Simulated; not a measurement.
Computed results, one entry a study.

```xyz
15
Lattice="4.080 0.000 0.000 0.000 8.655 0.000 0.000 0.000 23.070" Properties=species:S:1:pos:R:3 subject="Simulated STM of Au(110)-(3x1)-Ge surface alloy" method="plane-wave DFT, PBE-D3(BJ), built-in PAW; Tersoff-Hamann images (and 1 further level or step)" program="unnamed code" settings_of_one_run="cutoff 420 eV, 14×8×1 k-mesh, Fermi-Dirac occupations, smearing width 0.05 eV, surface Au(110)-(3x1)-Ge surface alloy, biases (-0.3, -1, -2, 0.3, 1, 2) V, heights (3.5) Å" cost="4 runs, 7.5 min in all on 8 threads of Arm Neoverse V1, shared host (the runs of this entry)" notes="The program’s warnings: xc potential rough in thin density. The in-plane cell was held at the value typed in, not relaxed. Spin-orbit coupling is left out, which matters for the bands of elements this heavy." work_function="4.65 eV" filled_states_sample_bias_minus_0p3_v_setpoint_the_mean_density_at_3p5_a="corrugation 0.61 Å, highest over Ge" filled_states_sample_bias_minus_1_v_setpoint_the_mean_density_at_3p5_a="corrugation 0.53 Å, highest over Au" filled_states_sample_bias_minus_2_v_setpoint_the_mean_density_at_3p5_a="corrugation 0.57 Å, highest over Au" empty_states_sample_bias_plus_0p3_v_setpoint_the_mean_density_at_3p5_a="corrugation 0.40 Å, highest over Ge" empty_states_sample_bias_plus_1_v_setpoint_the_mean_density_at_3p5_a="corrugation 0.40 Å, highest over Au" empty_states_sample_bias_plus_2_v_setpoint_the_mean_density_at_3p5_a="corrugation 0.59 Å, highest over Au"
Au    0.000    0.000    8.500
Au    0.000    2.885    8.500
Au    0.000    5.770    8.500
Au    2.040    1.442    9.942
Au    2.040    4.327    9.942
Au    2.040    7.212    9.942
Au    0.000   -0.011   11.412
Au    0.000    2.896   11.412
Au    0.000    5.770   11.463
Au    2.040    1.442   12.945
Au    2.040    4.340   13.029
Au    2.040    7.200   13.029
Au    0.000    0.012   14.299
Au    0.000    2.873   14.299
Ge    0.000    5.770   14.231
```

[Logs are printed without paths, hosts, clocks, repeated set-up lines and the standing remarks that a program may print on its own settings, such as how far it seeks lower states.]

[Hosts, paths, dates, database ids (printed as entryN), source tags and the programs' standing remarks are cut or masked in the printed files.]
